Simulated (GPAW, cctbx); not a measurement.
## How far are the atoms of K2Te from free atoms?

Aim: compute the bonding part of the density of K2Te, find which reflections carry it, and see how it biases an ordinary refinement.

The structure was built from the fluorite structure type, with a starting volume within about 10 % of a database entry's, and then relaxed; it need not be the stable form. All numbers below are calculated.

## 1. Find the equilibrium geometry

The density hangs on the geometry, so cell and atoms are relaxed first, with the symmetry held. The cutoff is set higher than for the density because stress converges slowly with plane waves.

Settings: GPAW 26.7.0, PBE, 570 eV, 4×4×4 k-points, Fermi–Dirac width 0.1 eV, BFGS to 0.03 eV/Å.

```text
cell
1.0
     0.000000000    4.260982914    4.260982914
     4.260982914    0.000000000    4.260982914
     4.260982914    4.260982914    0.000000000
Te K
1 2
Direct
0.000000000 0.000000000 0.000000000
0.250000000 0.250000000 0.250000000
0.750000000 0.750000000 0.750000000
```

```console
$ OMP_NUM_THREADS=1 gpaw python run.py > gpaw.log
```

```text
BFGS:    0       -8.692028        0.356828
BFGS:    1       -8.697290        0.341891
BFGS:    2       -8.748641        0.059395
BFGS:    3       -8.749858        0.007825
cell  5.8196 5.8196 5.8196  60.00 60.00 60.00
volume 139.371 A^3, largest force 0.000 eV/A, largest stress 0.03 GPa
```

After 3 steps the volume has changed by -9.9 % and the energy by -0.058 eV; the largest stress left is 0.03 GPa. It took 85 s on 1 core of Intel(R) Xeon(R) Processor @ 2.80GHz (Skylake/Cascade Lake) (shared host), peak memory 0.24 GiB.

Relaxed structure: Fm-3m (no. 225), a = 8.2302 Å, b = 8.2302 Å, c = 8.2302 Å, α = 90.00°, β = 90.00°, γ = 90.00°.

| atom | mult. | x | y | z |
| --- | --- | --- | --- | --- |
| Te1 | 4 | 0 | 0 | 0 |
| K1 | 8 | 1/4 | 3/4 | 3/4 |

## 2. Density and charge transfer

X-rays see the whole electron density, so the PAW density is rebuilt with its core regions. Subtracting spherical free atoms from the same code cancels the cores and leaves the deformation density Δρ, the part due to bonding.

Settings: PBE, 450 eV, 5×5×5 k-points, Fermi–Dirac width 0.1 eV; primitive cell of 3 atoms.

```console
$ OMP_NUM_THREADS=1 gpaw python run.py > gpaw.log
```

```text
|iter:   1|       0s |   -9.346063 | -0.21 |       |
|iter:   2|       2s |   -9.226107 | -1.91 | -1.12 |
|iter:   3|       4s |   -8.713789 | -1.24 | -1.16 |
...
|iter:   8|      12s |   -8.715377c| -6.13 | -3.60 |
|iter:   9|      13s |   -8.715377c| -7.29 | -4.41c|
|iter:  10|      14s |   -8.715377c| -7.63c| -4.94c|
```

```text
grid (60, 60, 60)  electrons 90.000  moved by bonding 0.761 e
deformation density beyond 0.5 A of the nuclei: max 0.061, min -0.027 e/A^3
atom        x       y       z   Voronoi charge  moment
Te1    0.0000  0.0000  0.0000     -0.578       0.00
K 2    0.2500  0.2500  0.2500      0.289       0.00
K 3    0.7500  0.7500  0.7500      0.289       0.00
mean inner potential of superposed free atoms 9.673 V
total magnetic moment 0.000 muB
```

Deformation density in a plane through the shortest contact of the Te atom at the origin, in 0.01 e/Å³ (clipped at ±99); x from -1.6 to 5.2 Å, y from 2.4 down to -2.4 Å:

```text
 -1  -1  -1   0   0  -1  -1  -1  -1  -1  -1  -1  -1  -1  -1  -1
 -1   0   0   1   1   0   0   0  -1  -1  -1  -1  -1  -1  -1  -1
  0   1   2   2   2   2   1   0  -1  -1  -1  -1  -1  -1  -1  -1
  1   2   3   3   3   3   2   1   0  -1  -1  -1  -1  -1  -1  -1
  2   3   2   0   0   2   3   2   0  -1  -1   1   0  -1  -1  -1
  2   3   0  -1   .  -1   3   2   1  -1   1   .   0   1  -1  -1
  3   3  -2   .   .  -2   3   3   1  -1   2   .   .   4  -1  -1
  2   3   0  -1   .  -1   3   2   1  -1   0   .  -1   1  -1  -1
  2   3   2   0   0   2   3   2   0  -1  -1   0  -1  -1  -1  -1
  1   2   3   3   3   3   2   1   0  -1  -1  -1   0   0   0   0
  0   1   2   2   2   2   1   0  -1  -1  -1   0   1   2   2   1
  0   0   0   1   1   1   0  -1  -1  -1   0   1   2   3   3   3
 -1  -1  -1   0   0  -1  -1  -1  -1  -1   1   2   3   2   2   2
```

Atoms in or within 0.15 Å of the plane: Te (0.0, 0.0), K (3.6, 0.0) Å. Dots mark points within about 0.45 Å of a nucleus; large values next to them are atomic features.

Te gains most (-0.58 e) and K loses most (+0.29 e), as electronegativity suggests. Such charges fall far short of formal ones, since overlapping free atoms already put density on their neighbours. Along the shortest contact from the Te atom at the map's origin, Te–K at 3.56 Å, Δρ is +0.02 e/Å³ at the midpoint and highest, +0.03, 1.35 Å from Te (points within 0.5 Å of a nucleus left out): little piles up between the atoms. Point values carry grid noise of about 0.01 e/Å³. The run needed 10 iterations, 24 s.

## 3. From the density to structure factors

The Fourier components of Δρ, added to those of the free atoms, give the static X-ray structure factors; the Mott–Bethe relation turns them into the Fourier components V of the potential that fast electrons feel.

```text
static structure factors of the conventional cell: F in electrons, V (Mott-Bethe) in volts
   h  k  l      d  |F| table  |F| free   |F| DFT   change   |V| free  |V| DFT  change %
   1  1  1  4.7517   191.348   191.429   193.119    1.690     3.076    2.762    -10.2
   0  2  0  4.1151    58.295    58.275    59.053    0.778     0.317    0.425     34.2
   0  2  2  2.9098   290.293   290.427   290.390   -0.037     4.843    4.846      0.1
   1  3  1  2.4815   166.126   166.238   165.697   -0.541     2.114    2.142      1.3
   2  2  2  2.3759    56.651    56.710    55.987   -0.723     0.033    0.001    -98.1
   0  4  0  2.0576   256.087   256.244   255.931   -0.313     3.611    3.622      0.3
   1  3  3  1.8881   151.599   151.656   151.391   -0.265     1.652    1.659      0.5
   0  4  2  1.8403    56.664    56.621    56.318   -0.303     0.017    0.009        -
   2  4  2  1.6800   233.075   233.194   233.120   -0.073     2.943    2.944      0.1
   3  3  3  1.5839   141.211   141.202   141.267    0.065     1.378    1.376     -0.1
   1  5  1  1.5839   141.211   141.202   141.104   -0.098     1.378    1.380      0.1
   0  4  4  1.4549   216.113   216.215   216.187   -0.028     2.502    2.503      0.0
   1  5  3  1.3912   132.944   132.905   132.978    0.074     1.195    1.194     -0.1
   2  4  4  1.3717    54.895    54.710    54.828    0.118     0.020    0.018        -
```

The largest X-ray change is +1.69 e on 111, 0.9 % of |F|. For electrons V goes as (Z − F)/g², so a change of F counts against Z − F, which is small at low angle and wherever the atoms' terms cancel: |V| of 020 moves by +34.2 % (0.32 to 0.42 V) against +1.3 % in |F|. The last three rows change by 0.12 e or less, against 1.69 e at the top: the effect is concentrated at low angle. The tabulated Hartree–Fock atoms differ from the free DFT atoms by up to 0.19 e, so the choice of reference atom matters too.

## 4. How cheap can the run be?

Cutoff and k-mesh: one is changed at a time, to find what the result needs.

```
         run  ΔF 111 (e)  ΔF 020 (e)  ΔF 222 (e)  q(Te) (e)  moved (e)  time
450 eV 5×5×5      +1.690      +0.778      -0.723     -0.578      0.761  24 s
250 eV 5×5×5      +1.687      +0.820      -0.651     -0.575      0.702  12 s
350 eV 5×5×5      +1.689      +0.787      -0.707     -0.584      0.730  18 s
750 eV 5×5×5      +1.691      +0.777      -0.727     -0.577      0.766  39 s
450 eV 2×2×2      +1.798      +0.826      -0.770     -0.613      0.800  13 s
450 eV 3×3×3      +1.700      +0.782      -0.728     -0.581      0.765  14 s
```

Within 0.03 e of the base on all three: 450 eV 3×3×3, 350 eV 5×5×5 and 750 eV 5×5×5. The largest error, 0.108 e, comes with 450 eV 2×2×2. Times are from shared hosts.

## 5. What a spherical-atom refinement makes of it

Routine crystallography fits spherical atoms. To see the bias, intensities are simulated from tabulated atoms plus the DFT change ΔF, so that bonding alone can misfit (9184 reflections of the full sphere, merged to the counts below, to 0.4 Å, 0.5 % proportional noise plus counting noise, assumed isotropic U as listed, Δρ smeared by the mean U) and refined with cctbx over different ranges.

```csv
range,data,R1,GooF,U Te1 (true 0.0071),U K1 (true 0.0101),largest shift (Å),"Δρ max, min (e/Å³)"
all data,280,0.0020,1.04,0.0071,0.0101,0.0000,"0.08, -0.09"
"low resolution, d > 0.84",40,0.0015,1.29,0.0070,0.0102,0.0000,"0.05, -0.03"
"high order, d < 0.75",224,0.0022,0.94,0.0071,0.0101,0.0000,"0.05, -0.09"
"occupancies free, d > 0.7",66,0.0016,1.22,0.0071,0.0102,0.0000,"0.07, -0.05"
```

With all data GooF is 1.04, so at this noise the bonding hardly shows; the top residual peak, near noise level, lies 2.11 Å from Te and 2.91 Å from K. No U is off by more than 3 s.u. at low resolution. Symmetry fixes every coordinate, so the shifts are zero by construction. With Te1 held at 1 and the scale free, the other occupancies refine to K1 1.001(0.001), within three s.u. of full.

## 6. Answer

Bonding moves 0.76 e in the primitive cell of K2Te and changes the structure factors of the conventional cell in the table above by at most 1.69 e (111, 0.9 %), and among reflections above 2 % of the strongest by up to 1.3 % (020). The shortest bond, Te–K, has Δρ = +0.02 e/Å³ at its midpoint. Within 0.03 e of the base on all three: 450 eV 3×3×3, 350 eV 5×5×5 and 750 eV 5×5×5. The largest error, 0.108 e, comes with 450 eV 2×2×2. With all data GooF is 1.04, so at this noise the bonding hardly shows. Limits: static density, frozen cores, no spin–orbit coupling.

[Outputs are excerpts: Python notices, other lines and further rows are left out; steps that failed or that the build refused (PBEsol, TPSS) are not shown.]

[Logs are printed without paths, hosts, clocks, repeated set-up lines and the standing remarks that a program may print on its own settings, such as how far it seeks lower states.]
